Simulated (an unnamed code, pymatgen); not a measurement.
# An unknown phase: cell and symmetry from its lines

A single-phase powder gives the lines below with neutrons of λ = 1.225 Å. Its formula is NaRhSO.

The pattern is calculated, not measured: kinematic powder neutron diffraction, constant wavelength, bound coherent scattering lengths of natural elements, Lorentz factor 1/(sin² θ cos θ), nuclear scattering alone (pymatgen; no thermal factor). In this Laue class inequivalent planes fall at the same angle; a line is named by one strong member, which may differ between radiations. Listed are lines of intensity 2 or more between 10° and 60°.

| 2θ (°) | d (Å) | I |
| --- | --- | --- |
| 11.170 | 6.2934 | 59.5 |
| 22.448 | 3.1467 | 11.4 |
| 24.030 | 2.9424 | 60.3 |
| 24.903 | 2.8407 | 15.0 |
| 28.145 | 2.5191 | 67.6 |
| 30.366 | 2.3387 | 2.2 |
| 33.952 | 2.0978 | 5.8 |
| 35.679 | 1.9993 | 100.0 |
| 38.673 | 1.8498 | 23.1 |
| 41.728 | 1.7198 | 95.3 |
| 43.334 | 1.6590 | 26.6 |
| 45.175 | 1.5947 | 16.3 |
| 45.822 | 1.5733 | 2.4 |
| 47.891 | 1.5091 | 16.9 |
| 48.643 | 1.4872 | 53.7 |
| 48.727 | 1.4848 | 16.5 |
| 49.207 | 1.4712 | 4.3 |
| 51.092 | 1.4203 | 23.1 |
| 54.843 | 1.3300 | 14.9 |
| 56.040 | 1.3038 | 45.9 |
| 58.194 | 1.2595 | 11.6 |
| 58.238 | 1.2587 | 2.9 |
| 59.810 | 1.2285 | 19.7 |

**Task.** Index the lines, give the cell and say what the absences tell of the space group.

A cell with hexagonal axes accounts for every line: 1/d² = 4(h² + hk + k²)/(3a²) + l²/c². Least squares over the listed lines gives 4/(3a²) = 0.112702 and 1/c² = 0.002805 Å⁻².

```
2θ (°)  1/d² obs     hkl  1/d² calc
11.170   0.02525     003    0.02525
22.448   0.10099     006    0.10099
24.030   0.11551     101    0.11551
24.903   0.12392     012    0.12392
28.145   0.15759     104    0.15759
30.366   0.18284     015    0.18284
33.952   0.22723     009    0.22724
35.679   0.25017     107    0.25017
38.673   0.29224     018    0.29225
41.728   0.33811     110    0.33811
43.334   0.36336     113    0.36336
45.175   0.39324  1 0 10    0.39324
45.822   0.40398  0 0 12    0.40397
47.891   0.43909     116    0.43910
```

(The table shows the first 14 lines; the rest index alike.) Cell: a = 3.4396 Å, c = 18.8801 Å; volume 193.4 Å³.

All indices obey -h+k+l=3n, so the lattice is rhombohedrally centred (R). The space group sets no further condition on zones or rows. Absences alone leave R3, R-3, R32, R3m and R-3m; intensities must choose among them.

In the model, 3 formula units of NaRhSO fill the cell, 16.1 Å³ a site, density 4.48 g/cm³.

Structure used (NaRhSO, R3m (no. 160)):

| site | atom | x | y | z |
| --- | --- | --- | --- | --- |
| 3a | Rh | 0 | 0 | 0.0030 |
| 3a | S | 0 | 0 | 0.2774 |
| 3a | Na | 2/3 | 1/3 | 0.1701 |
| 3a | O | 2/3 | 1/3 | 0.0565 |

The structure is made up (other elements in a known structure type) and was relaxed with DFT (PBE) in that symmetry; it need not be stable.

Run times and hardware (NaRhSO), all on 4 threads of Intel Xeon Platinum 8259CL at 2.50GHz (Skylake/Cascade Lake), shared host:

| program | run | level | atoms | k-mesh | cutoff | wall time |
| --- | --- | --- | --- | --- | --- | --- |
| pymatgen | neutron powder pattern | – | – | – | – | 1.6 s |
| unnamed code | cell relaxation | PBE | 4 | 10×10×10 | 420 eV | 37 s |

[Logs are printed without paths, hosts, clocks, repeated set-up lines and the standing remarks that a program may print on its own settings, such as how far it seeks lower states.]

[A formula made up here can match a known compound.]
